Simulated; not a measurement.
**Dielectric response of CaF2 (111) films**

Wanted: ε of fluorite CaF2 (111) by finite fields on slabs, and the band edges against the vacuum where run.

Program: an electronic-structure code. Level of theory: plane-wave DFT, PBEsol, built-in PAW. Results are calculated unless marked as measured.

**1. The starting structure**

The cell holds 6 atoms: 4 F and 2 Ca. Cell: a = 3.861 Å, b = 3.861 Å, c = 22.728 Å, α = 90.0°, β = 90.0°, γ = 120.0°. It derives from CaF2 (fluorite CaF2). Vacuum lies along c.

**2. Relaxation, 6 atoms, units 2**

The structure is relaxed first, because levels and dipoles at a surface follow the positions of the outer atoms.

Input file input.yaml:

```yaml
crystal:
  lattice:
    - [3.86080303, 0.0, 0.0]
    - [-1.93040151, 3.3435535, 0.0]
    - [0.0, 0.0, 22.7284987047]
  atoms:
    - { symbol: F, position: [0.66666667, 0.33333333, 0.3959786397] }
    - { symbol: Ca, position: [0.33333333, 0.66666667, 0.4306524265] }
    - { symbol: F, position: [0.0, 0.0, 0.4653262132] }
    - { symbol: F, position: [0.33333333, 0.66666667, 0.5346737868] }
    - { symbol: Ca, position: [0.0, 0.0, 0.5693475735] }
    - { symbol: F, position: [0.66666667, 0.33333333, 0.6040213603] }
kpoints:
  mp_grid: { grid: [12, 12, 1] }
hamiltonian:
  xc: pbesol
scf:
  occupations: { method: fixed }
  convergence: { dr2_threshold: 1.0e-09 }
efield:
  axis: 3
  dipole_correction: true
  ramp_position: 0.97
  ramp_width: 0.06
relax:
  f_tol: 0.003
  max_steps: 100
output:
  eigenvalues: true
  write_potential: true
  write_density: true
  volumetric_format: npy
```

Command:

```bash
> dft run input.yaml --threads 4 --pin off --max-ram 8192MiB --backend cpu --events-out ev --progress --plain --runs-dir out
```

Numbers of over 12 decimals in the logs are rounded to 6 here.

Output:

```text
Engine: dft, aarch64-unknown-linux-gnu
Pseudopotentials: kind: paw
Pseudopotential: F, paw, valence charge 7, recommended cutoff 420 eV (normal), F.paw
Pseudopotential: Ca, paw, valence charge 10, recommended cutoff 420 eV (normal), Ca.paw
Functional definition: PBEsol
  exchange = pbesol_x
  correlation = pbesol_c
Crystal: 6 atoms, lattice volume = 293.398 Å³
Basis set: ecut = 420 eV, 5787 PW (Γ), exchange–correlation on 54×54×320 points (8 copies of the dense FFT grid, shifted against one another)
Bands: 30, of which v1, the nominal top of the filled ones, is band 24 counted from 1 (23 counted from 0)
Symmetry: 6 space group operations
k-points: 19 of 144 (time reversal used)
Non-local potential: F, projectors of the file, l = 0: 2, l = 1: 2, l = 2: 1
Non-local potential: Ca, projectors of the file, l = 0: 3, l = 1: 2, l = 2: 2
PAW form: soft (Blöchl's): semilocal exchange-correlation on the pseudo side does not see the compensation charge
PAW frozen core: F, regenerated for the run's functional, and the local potential with it (the file was generated under x = pbe(κ = 0.804, μ = 0.219515), c = pbe(β = 0.066725))
PAW frozen core: Ca, regenerated for the run's functional, and the local potential with it (the file was generated under x = pbe(κ = 0.804, μ = 0.219515), c = pbe(β = 0.066725))
PAW one-centre angular grid: F, 110 points (default); XC on 64 Gauss nodes
PAW one-centre angular grid: Ca, 110 points (default); XC on 64 Gauss nodes
Initial density: superposition of atomic densities (neutral atoms: chi_scale 0, normalization atom), corrected by the library's trained network
Initial wavefunctions: pseudopotential atomic-orbital guess
Functional: x = pbesol(κ = 0.804, μ = 0.123457), c = pbesol(β = 0.046)
SCF iter   1: F=—  HF=-6801.080122 eV  |F-HF|=—  |Δ(HF+E_count)|=         —  Δρ=6.88e-3  dr2=8.87e-2  ethr=1.77e-3  p=0.000 e·Å  D=2.64e-14 V/Å  ΔV_dip=-0.00 eV  dr2_dipole=2.60e-10  V_vac-E_F(+/−)=7.67/7.67 eV  ⟨swp⟩=6.8  Hψ=2565  notcnv=0  defer=70
efield: sawtooth ramp at fractional position 0.9700 (set: `efield.ramp_position`, or a place that a band, a saddle search or an elastic batch's reference lends), width 0.0600; the density the first Hamiltonian is built on has a dipole p = 0.000 e·Å; the dipole correction subtracts the counter field D = 2.64e-14 V/Å, which shifts the + side's vacuum level by -0.00 eV against the − side's; the planar-averaged density in the ramp window peaks in size at 3.9e-6 e/Å³
preconditioner: auto → Resta (q_TF=auto, 2.018 Å⁻¹)  ε∞=1.7  [insulator: Δε(μ)=6.397 eV  Ē_g=17.335 eV  n_scr=44 (ndim 8)  ℏωp=14.4 eV  f_vac=0.696  ε∞_Penn≈1.7  vacuum switching on, ρ_ref=2.2e-2 e/Å³]
SCF iter   2: F=—  HF=-6801.057725 eV  |F-HF|=—  |Δ(HF+E_count)|=   2.24e-2  Δρ=2.49e-3  dr2=9.64e-3  ethr=1.85e-4  p=0.000 e·Å  D=5.62e-6 V/Å  ΔV_dip=-0.00 eV  dr2_dipole=1.91e-10  V_vac-E_F(+/−)=8.01/8.01 eV  ⟨swp⟩=3.1  Hψ=1230  notcnv=0  defer=74
density mixer auto → msr1: gapped (density of states about μ 0.00 of a free-electron gas's, 44 screened modes)
SCF iter   3: F=—  HF=-6801.054983 eV  |F-HF|=—  |Δ(HF+E_count)|=   2.74e-3  Δρ=4.52e-4  dr2=4.14e-4  ethr=2.01e-5  p=0.000 e·Å  D=2.20e-6 V/Å  ΔV_dip=-0.00 eV  dr2_dipole=2.00e-11  V_vac-E_F(+/−)=7.95/7.95 eV  ⟨swp⟩=3.1  Hψ=1030  notcnv=0  defer=75
SCF iter   4: F=—  HF=-6801.055042 eV  |F-HF|=—  |Δ(HF+E_count)|=   5.96e-5  Δρ=1.43e-4  dr2=2.54e-5  ethr=8.63e-7  p=-0.000 e·Å  D=-6.12e-7 V/Å  ΔV_dip=0.00 eV  dr2_dipole=6.65e-13  V_vac-E_F(+/−)=7.98/7.98 eV  ⟨swp⟩=2.5  Hψ=975  notcnv=0  defer=75
SCF iter   5: F=—  HF=-6801.055057 eV  |F-HF|=—  |Δ(HF+E_count)|=   1.48e-5  Δρ=7.17e-5  dr2=9.38e-6  ethr=5.29e-8  p=-0.000 e·Å  D=-1.30e-7 V/Å  ΔV_dip=0.00 eV  dr2_dipole=5.84e-14  V_vac-E_F(+/−)=7.98/7.98 eV  ⟨swp⟩=2.1  Hψ=959  notcnv=0  defer=75
SCF iter   6: F=—  HF=-6801.055060 eV  |F-HF|=—  |Δ(HF+E_count)|=   2.78e-6  Δρ=1.89e-5  dr2=6.31e-7  ethr=1.95e-8  p=-0.000 e·Å  D=-7.60e-8 V/Å  ΔV_dip=0.00 eV  dr2_dipole=6.72e-15  V_vac-E_F(+/−)=7.98/7.98 eV  ⟨swp⟩=2.5  Hψ=908  notcnv=0  defer=74
SCF iter   7: F=—  HF=-6801.055120 eV  |F-HF|=—  |Δ(HF+E_count)|=   6.02e-5  Δρ=3.15e-6  dr2=1.40e-8  ethr=1.31e-9  p=-0.000 e·Å  D=-1.00e-7 V/Å  ΔV_dip=0.00 eV  dr2_dipole=3.37e-15  V_vac-E_F(+/−)=7.98/7.98 eV  ⟨swp⟩=2.0  Hψ=980  notcnv=0  defer=73
SCF iter   8: F=—  HF=-6801.055120 eV  |F-HF|=—  |Δ(HF+E_count)|=   8.47e-8  Δρ=1.56e-6  dr2=3.90e-9  ethr=2.91e-11  p=-0.000 e·Å  D=-1.68e-7 V/Å  ΔV_dip=0.00 eV  dr2_dipole=1.06e-13  V_vac-E_F(+/−)=7.98/7.98 eV  ⟨swp⟩=2.0  Hψ=959  notcnv=0  defer=73
iter 9 did not close the SCF: its close was put off until two iterations running show no level that it waits for move by more than its bar (scf_convergence_deferred on its scf_iter line)
SCF iter   9: F=-6801.055120 eV  HF=-6801.055120 eV  |F-HF|=9.09e-13  |Δ(HF+E_count)|=  7.69e-10  Δρ=2.17e-7  dr2=7.59e-11  ethr=2.08e-12  p=0.000 e·Å  D=1.61e-8 V/Å  ΔV_dip=-0.00 eV  dr2_dipole=1.07e-15  V_vac-E_F(+/−)=7.98/7.98 eV  ⟨swp⟩=24.9  Hψ=5595  notcnv=0
iter 10 did not close the SCF: its close was put off until two iterations running show no level that it waits for move by more than its bar (scf_convergence_deferred on its scf_iter line)
SCF iter  10: F=-6801.055120 eV  HF=-6801.055120 eV  |F-HF|=2.91e-11  |Δ(HF+E_count)|=  4.37e-11  Δρ=3.05e-8  dr2=1.71e-12  ethr=1.00e-12  p=-0.000 e·Å  D=-1.98e-8 V/Å  ΔV_dip=0.00 eV  dr2_dipole=4.44e-16  V_vac-E_F(+/−)=7.98/7.98 eV  ⟨swp⟩=5.5  Hψ=2866  notcnv=0
SCF iter  11: F=-6801.055120 eV  HF=-6801.055120 eV  |F-HF|=9.09e-13  |Δ(HF+E_count)|=  1.36e-11  Δρ=2.96e-8  dr2=1.60e-12  ethr=1.00e-12  p=-0.000 e·Å  D=-6.22e-9 V/Å  ΔV_dip=0.00 eV  dr2_dipole=1.90e-15  V_vac-E_F(+/−)=7.98/7.98 eV  ⟨swp⟩=4.0  Hψ=2312  notcnv=0
the search or the solves at the SCF's close seem to have found levels that the self-consistency loop had missed (the run counts 1). By its estimate they hold under 1e-12 electrons; where the run keeps them, the occupations were computed again with them
SCF 1 converged in 11 iterations: F = -6801.055120 eV  dr2 = 1.60e-12
  greatest PAW one-centre occupation: 0.996 electrons in one spin orbital (limit 2), on the Ca atom at site 4 (counted from 0), in its partial waves of l = 0
relax step   1: F+E_penalty+E_count = -6801.05511999 eV  Δ(F+E_penalty+E_count) = +0.000e0 eV  max|allowed force component| = 1.838e-1 eV/Å  Δτ_max = 0.0000 Å  (11 SCF iters, accepted)
Initial density: handed on by an earlier stage of this run
Initial wavefunctions: those handed on with the density
[...]
SCF iter  10: F=-6801.066992 eV  HF=-6801.066992 eV  |F-HF|=2.18e-11  |Δ(HF+E_count)|=  8.19e-12  Δρ=4.64e-8  dr2=3.35e-12  ethr=1.00e-12  p=-0.000 e·Å  D=-1.71e-8 V/Å  ΔV_dip=0.00 eV  dr2_dipole=3.64e-16  V_vac-E_F(+/−)=7.97/7.97 eV  ⟨swp⟩=6.2  Hψ=2884  notcnv=0
SCF 3 converged in 10 iterations: F = -6801.066992 eV  dr2 = 3.35e-12
relax step   3: F+E_penalty+E_count = -6801.06699236 eV  Δ(F+E_penalty+E_count) = -2.403e-3 eV  max|allowed force component| = 3.071e-2 eV/Å  Δτ_max = 0.0230 Å  (10 SCF iters, accepted)
[...]
relax step   4: F+E_penalty+E_count = -6801.06716546 eV  Δ(F+E_penalty+E_count) = -1.731e-4 eV  max|allowed force component| = 8.466e-3 eV/Å  Δτ_max = 0.0048 Å  (7 SCF iters, accepted)
SCF iter   1: F=—  HF=-6801.067120 eV  |F-HF|=—  |Δ(HF+E_count)|=         —  Δρ=2.56e-5  dr2=7.29e-6  ethr=1.35e-7  p=-0.000 e·Å  D=-9.79e-8 V/Å  ΔV_dip=0.00 eV  dr2_dipole=6.01e-14  V_vac-E_F(+/−)=8.00/8.00 eV  ⟨swp⟩=2.0  Hψ=1141  notcnv=0  defer=71
efield: sawtooth ramp at fractional position 0.9700 (set: `efield.ramp_position`, or a place that a band, a saddle search or an elastic batch's reference lends), width 0.0600; the density the first Hamiltonian is built on has a dipole p = -0.000 e·Å; the dipole correction subtracts the counter field D = -9.79e-8 V/Å, which shifts the + side's vacuum level by +0.00 eV against the − side's; the planar-averaged density in the ramp window peaks in size at 1.1e-6 e/Å³
preconditioner: auto → Resta (q_TF=auto, 2.018 Å⁻¹)  ε∞=1.7  [insulator: Δε(μ)=6.665 eV  Ē_g=17.401 eV  n_scr=44 (ndim 8)  ℏωp=14.4 eV  f_vac=0.698  ε∞_Penn≈1.7  vacuum switching on, ρ_ref=2.2e-2 e/Å³]
SCF iter   2: F=—  HF=-6801.067115 eV  |F-HF|=—  |Δ(HF+E_count)|=   5.63e-6  Δρ=1.35e-5  dr2=1.09e-6  ethr=1.52e-8  p=-0.000 e·Å  D=-1.05e-8 V/Å  ΔV_dip=0.00 eV  dr2_dipole=4.32e-20  V_vac-E_F(+/−)=7.99/7.99 eV  ⟨swp⟩=2.0  Hψ=841  notcnv=0  defer=31  κ⁻¹=1.0e0(r=1)
density mixer auto → broyden: gapped, where msr1 would fit the directions that read negative (density of states about μ 0.00 of a free-electron gas's, 44 screened modes)
SCF iter   3: F=—  HF=-6801.067173 eV  |F-HF|=—  |Δ(HF+E_count)|=   5.85e-5  Δρ=5.64e-6  dr2=9.09e-8  ethr=2.28e-9  p=-0.000 e·Å  D=-9.85e-9 V/Å  ΔV_dip=0.00 eV  dr2_dipole=1.44e-15  V_vac-E_F(+/−)=7.99/7.99 eV  ⟨swp⟩=2.0  Hψ=772  notcnv=0  defer=26  κ⁻¹=1.2e-1(r=2)
SCF iter   4: F=—  HF=-6801.067173 eV  |F-HF|=—  |Δ(HF+E_count)|=   5.05e-9  Δρ=2.34e-6  dr2=1.19e-8  ethr=1.89e-10  p=0.000 e·Å  D=2.40e-9 V/Å  ΔV_dip=-0.00 eV  dr2_dipole=4.32e-15  V_vac-E_F(+/−)=7.99/7.99 eV  ⟨swp⟩=2.0  Hψ=772  notcnv=0  defer=26  κ⁻¹=6.5e-3(r=3)
SCF iter   5: F=—  HF=-6801.067173 eV  |F-HF|=—  |Δ(HF+E_count)|=   4.94e-9  Δρ=8.38e-7  dr2=1.06e-9  ethr=2.48e-11  p=-0.000 e·Å  D=-2.48e-8 V/Å  ΔV_dip=0.00 eV  dr2_dipole=4.45e-15  V_vac-E_F(+/−)=7.99/7.99 eV  ⟨swp⟩=2.0  Hψ=786  notcnv=0  defer=26  κ⁻¹=6.6e-4(r=4)
iter 6 did not close the SCF: its close was put off until two iterations running show no level that it waits for move by more than its bar (scf_convergence_deferred on its scf_iter line)
SCF iter   6: F=-6801.067173 eV  HF=-6801.067173 eV  |F-HF|=9.19e-11  |Δ(HF+E_count)|=   1.09e-9  Δρ=2.64e-7  dr2=1.12e-10  ethr=2.08e-12  p=0.000 e·Å  D=2.93e-9 V/Å  ΔV_dip=-0.00 eV  dr2_dipole=5.27e-14  V_vac-E_F(+/−)=7.99/7.99 eV  ⟨swp⟩=11.5  Hψ=3681  notcnv=0  κ⁻¹=1.2e-4(r=5)
iter 7 did not close the SCF: its close was put off until two iterations running show no level that it waits for move by more than its bar (scf_convergence_deferred on its scf_iter line)
SCF iter   7: F=-6801.067173 eV  HF=-6801.067173 eV  |F-HF|=1.00e-11  |Δ(HF+E_count)|=  1.28e-10  Δρ=9.65e-8  dr2=1.31e-11  ethr=1.00e-12  p=0.000 e·Å  D=8.01e-8 V/Å  ΔV_dip=-0.00 eV  dr2_dipole=3.26e-15  V_vac-E_F(+/−)=7.99/7.99 eV  ⟨swp⟩=6.2  Hψ=2875  notcnv=0  κ⁻¹=5.9e-6(r=6)
SCF iter   8: F=-6801.067173 eV  HF=-6801.067173 eV  |F-HF|=3.64e-11  |Δ(HF+E_count)|=  2.55e-11  Δρ=2.03e-8  dr2=6.10e-13  ethr=1.00e-12  p=0.000 e·Å  D=1.22e-7 V/Å  ΔV_dip=-0.00 eV  dr2_dipole=6.94e-16  V_vac-E_F(+/−)=7.99/7.99 eV  ⟨swp⟩=5.5  Hψ=2703  notcnv=0
SCF 5 converged in 8 iterations: F = -6801.067173 eV  dr2 = 6.10e-13
relax step   5: F+E_penalty+E_count = -6801.06717303 eV  Δ(F+E_penalty+E_count) = -7.570e-6 eV  max|allowed force component| = 2.294e-4 eV/Å  Δτ_max = 0.0007 Å  (8 SCF iters, accepted)
WARN: The output density's exchange-correlation potential varies sharply where the density is thin. Do not read a vacuum level from v_tot or v_xc, or from such a field of the output density. On a cell that repeats whose density bears no net charge and no dipole along the vacuum's axis use v_es (v_loc + v_h of the components); under efield.dipole_correction with no amplitude use v_es + v_field, which holds any externa [...]
SCF converged after 8 iterations
Stability not checked: this state was not tested for a lower state beside it, because the mixer in use, unlike msr1, does not test its closes by its own steps (another_mixer; see scf.mixing.algorithm and scf.lower_state_search)
Free energy (F): -6801.067173 eV
Harris-Foulkes:  -6801.067173 eV  (|F-HF|=3.64e-11)
Internal energy: -6801.067173 eV  (E = F + TS)
E sigma→0 (E₀):  -6801.067173 eV
Fermi energy:    -4.858729 eV
Dipole field:    D = 0.000000 V/Å  (p = 0.000000 e·Å, saw-weighted, corrected)
Work function:   Φ+ = 7.9897 eV   Φ− = 7.9897 eV
Levels:          The Fermi level and band energies are counted from a zero that moves with the ramp; work functions are not
--- Per-component energies (eV) ---
  E_band       = -759.513913
  E_kinetic    = 1381.276527
  E_local      = -37295.795458  (includes V_loc(G=0)·N_el)
  E_nonlocal   = 423.431697
  E_hartree    = 17936.532236
  E_xc         = -588.182676
  E_vxc        = -748.838102  (∫ρ·V_xc dr)
  E_paw        = -2447.986191  (= ΣΔE_a)
  E_vpaw       = -392.661155  (= ΣTr[D̂ρ^β])
  E_aug_tail   = 0.008077  (compensation charges beyond the density's cutoff)
  E_efield     = 0.000000  (sawtooth field / dipole correction)
  E_vefield    = -0.000000  (∫n·V_field dr)
  E_ewald      = 13789.241257
  E_core_change = 0.407359  (= ΣΔE_core)
  E_smearing   = -0.000000  (= −TS)
  E_closure    = -0.000000  (closes the sum)
  Σ components = -6801.067173   (vs F -6801.067173, Δ=0.00e0)
--- Forces (eV/Å), atoms counted from 1 ---
  atom   1  F      0.00000000     0.00000000     0.00000710
  atom   2  Ca    -0.00000000    -0.00000000     0.00022648
  atom   3  F     -0.00000000    -0.00000000    -0.00001941
  atom   4  F      0.00000000     0.00000000     0.00002205
  atom   5  Ca     0.00000000     0.00000000    -0.00022939
  atom   6  F     -0.00000000    -0.00000000    -0.00000678
  max |Σ_I F_I| component: 5.94e-8 eV/Å
--- Band table (eV; the first three rows and the last of 19) ---
  k-point 0: bands = [... 20 lower, -5.2459, -5.1949, -5.0557, -5.0557, 1.8041, 2.2138, 3.1677, 3.7978, ... 2 higher]
  k-point 1: bands = [... 20 lower, -5.2501, -5.1550, -5.0609, -5.0595, 1.9254, 2.3019, 3.2661, 3.8473, ... 2 higher]
  k-point 2: bands = [... 20 lower, -5.2114, -5.1075, -5.0778, -5.0332, 2.2570, 2.5569, 3.5532, 3.7980, ... 2 higher]
  k-point 18: bands = [... 20 lower, -5.1228, -5.1228, -5.0715, -4.8838, 3.5473, 3.9087, 3.9087, 4.3186, ... 2 higher]
--- Relaxed structure (5 steps of the walk, 5 accepted, 0 SCFs on fresh bases) ---
  F+E_penalty+E_count = -6801.06717303 eV   max|allowed force component| = 2.294e-4 eV/Å
  atoms:
    - { symbol: F, position: [0.666667, 0.333333, 0.397917] }
    - { symbol: Ca, position: [0.333333, 0.666667, 0.432285] }
    - { symbol: F, position: [-2.8751415130333795e-19, 0, 0.466646] }
    - { symbol: F, position: [0.333333, 0.666667, 0.533354] }
    - { symbol: Ca, position: [3.5557641663593605e-19, 0, 0.567715] }
    - { symbol: F, position: [0.666667, 0.333333, 0.602083] }
```

Wall time 26 s (4 threads of Arm Neoverse V1, shared host); peak memory 0.6 GiB; 1.7 min of CPU time.

The steps of the relaxation:

| step | energy less that of the first step (eV) | largest force component (eV/Å) |
| --- | --- | --- |
| 1 | 0.0000 | 0.1838 |
| 2 | -0.0095 | 0.1026 |
| 3 | -0.0119 | 0.0307 |
| 4 | -0.0120 | 0.0085 |
| 5 | -0.0121 | 0.0002 |

Forces are held to the 6 operations that the run works with; a distortion that breaks them can't arise in this run.

The atoms that moved most (Å):

| atom | dx | dy | dz | length |
| --- | --- | --- | --- | --- |
| F1 | 0.000 | 0.000 | 0.044 | 0.044 |
| F6 | 0.000 | 0.000 | -0.044 | 0.044 |
| Ca2 | 0.000 | 0.000 | 0.037 | 0.037 |
| Ca5 | 0.000 | 0.000 | -0.037 | 0.037 |
| F4 | 0.000 | 0.000 | -0.030 | 0.030 |
| F3 | 0.000 | 0.000 | 0.030 | 0.030 |

Final coordinates:

```xyz
6
Lattice="3.8608 0.0000 0.0000 -1.9304 3.3436 0.0000 0.0000 0.0000 22.7285" Properties=species:S:1:pos:R:3
F     1.9304    1.1145    9.0440
Ca    0.0000    2.2290    9.8252
F     0.0000    0.0000   10.6062
F     0.0000    2.2290   12.1223
Ca    0.0000    0.0000   12.9033
F     1.9304    1.1145   13.6844
```

Numbers from this step:

```
gap on the k-mesh             : 6.663 eV
dipole along the normal       : 1.50e-7 e·Å
ionisation energy, upper face : 7.990 eV
electron affinity, upper face : 1.327 eV
```

Running mean over 3.152 Å of the planar mean; the ramp of the sawtooth is left out. Electron's electrostatic potential energy less the highest filled level against z:

| z (Å) | electron's electrostatic potential energy less the highest filled level (eV) |
| --- | --- |
| 3.0 | 7.99 |
| 3.5 | 7.99 |
| 4.0 | 7.99 |
| 4.5 | 7.99 |
| 5.0 | 7.99 |
| 5.5 | 7.99 |
| 6.0 | 7.98 |
| 6.5 | 7.94 |
| 7.0 | 7.70 |
| 7.5 | 6.64 |
| 8.0 | 4.86 |
| 8.5 | 2.93 |
| 9.0 | 1.16 |
| 9.5 | 0.121 |
| 10.0 | -0.116 |
| 10.5 | -0.259 |
| 11.0 | -0.352 |
| 11.5 | -0.358 |
| 12.0 | -0.312 |
| 12.5 | -0.186 |
| 13.0 | -0.0347 |
| 13.5 | 0.566 |
| 14.0 | 2.07 |
| 14.5 | 3.98 |
| 15.0 | 5.88 |
| 15.5 | 7.33 |
| 16.0 | 7.89 |
| 16.5 | 7.97 |
| 17.0 | 7.99 |
| 17.5 | 7.99 |
| 18.0 | 7.99 |
| 18.5 | 7.99 |
| 19.0 | 7.99 |
| 19.5 | 7.99 |

The relaxation took 5 steps and lowered the energy by 0.012 eV; the largest force on the free atoms ends at 2.3e-4 eV/Å.

The gap is 6.66 eV, with the valence edge 7.99 eV and the conduction edge 1.33 eV under the upper vacuum level.

**3. Single point, 6 atoms, units 2, field 0.05 V/Å**

A sawtooth potential applies the field, turning back in the middle of the vacuum. With the dipole correction the typed value is the field outside the slab. The induced dipole is small, so the SCF threshold is tight.

Input file input.yaml:

```yaml
crystal:
  lattice:
    - [3.8608030283, -2.9e-09, 0.0]
    - [-1.9304015116, 3.3435535029, 0.0]
    - [0.0, 0.0, 22.7284987047]
  atoms:
    - { symbol: F, position: [0.6666666667, 0.3333333333, 0.3979167276] }
    - { symbol: Ca, position: [0.3333333333, 0.6666666667, 0.4322845471] }
    - { symbol: F, position: [0.0, 0.0, 0.4666459191] }
    - { symbol: F, position: [0.3333333333, 0.6666666667, 0.5333540731] }
    - { symbol: Ca, position: [0.0, 0.0, 0.5677154581] }
    - { symbol: F, position: [0.6666666667, 0.3333333333, 0.602083275] }
kpoints:
  mp_grid: { grid: [12, 12, 1] }
hamiltonian:
  xc: pbesol
scf:
  occupations: { method: fixed }
  convergence: { dr2_threshold: 1.0e-10 }
efield:
  axis: 3
  dipole_correction: true
  ramp_position: 0.97
  ramp_width: 0.06
  amplitude: 0.05
output:
  write_potential: true
  write_density: true
  volumetric_format: npy
```

Output:

```text
[...]
Crystal: 6 atoms, lattice volume = 293.398 Å³
Basis set: ecut = 420 eV, 5787 PW (Γ)
Bands: 30, of which v1, the nominal top of the filled ones, is band 24 counted from 1 (23 counted from 0)
Symmetry: 6 space group operations
k-points: 19 of 144 (time reversal used)
[...]
SCF iter   1: F=—  HF=-6803.908759 eV  |F-HF|=—  |Δ(HF+E_count)|=         —  Δρ=5.45e-2  dr2=9.44e0  ethr=3.10e-3  p=0.024 e·Å  D=1.48e-2 V/Å  ΔV_dip=-0.34 eV  dr2_dipole=1.54e-4  V_vac-E_F(+/−)=13.93/13.23 eV  ⟨swp⟩=6.8  Hψ=2498  notcnv=0  defer=68
[...]
SCF iter  12: F=-6801.067804 eV  HF=-6801.067804 eV  |F-HF|=7.00e-11  |Δ(HF+E_count)|=  3.54e-10  Δρ=1.31e-7  dr2=1.90e-11  ethr=1.00e-12  p=0.013 e·Å  D=8.17e-3 V/Å  ΔV_dip=-0.19 eV  dr2_dipole=2.34e-15  V_vac-E_F(+/−)=8.39/7.54 eV  ⟨swp⟩=23.1  Hψ=3370  notcnv=0
[...]
SCF 1 converged in 12 iterations: F = -6801.067804 eV  dr2 = 1.90e-11
[...]
SCF converged after 12 iterations
[...]
Free energy (F): -6801.067804 eV
[...]
Internal energy: -6801.067804 eV  (E = F + TS)
E sigma→0 (E₀):  -6801.067804 eV
Fermi energy:    -4.849622 eV
Dipole field:    D = 0.008166 V/Å  (p = 0.013240 e·Å, saw-weighted, corrected)
Work function:   not extracted (applied field tilts the vacuum); planar V_es + V_field profile in the machine report
[...]
--- Band table (eV; the first three rows and the last of 19) ---
  k-point 0: bands = [... 20 lower, -5.2530, -5.1795, -5.0483, -5.0483, 1.7799, 2.2289, 3.0441, 3.7752, ... 2 higher]
  k-point 1: bands = [... 20 lower, -5.2573, -5.1454, -5.0529, -5.0528, 1.8987, 2.3198, 3.1411, 3.8206, ... 2 higher]
  k-point 2: bands = [... 20 lower, -5.2218, -5.1022, -5.0720, -5.0236, 2.2231, 2.5829, 3.4275, 3.7832, ... 2 higher]
  k-point 18: bands = [... 20 lower, -5.1406, -5.0969, -5.0798, -4.8749, 3.5469, 3.8735, 3.9401, 4.2841, ... 2 higher]
```

It took 6.3 s on 4 threads; peak memory 0.57 GiB.

This step gave:

```
gap on the k-mesh       : 6.630 eV
dipole along the normal : 0.01324 e·Å
```

The dipole is 0.0132 e·Å, and the gap on the mesh 6.630 eV.

(Continued in part 2 of 4.)

[Logs are printed without paths, hosts, clocks, repeated set-up lines and the standing remarks that a program may print on its own settings, such as how far it seeks lower states.]

[Hosts, paths, dates, database ids (printed as entryN), source tags and the programs' standing remarks are cut or masked in the printed files.]

[Maps of the electrostatic potential energy from the program leave out the sawtooth potential of an applied field or a dipole correction, so their vacuum need not be flat; planar profiles and work functions include it.]
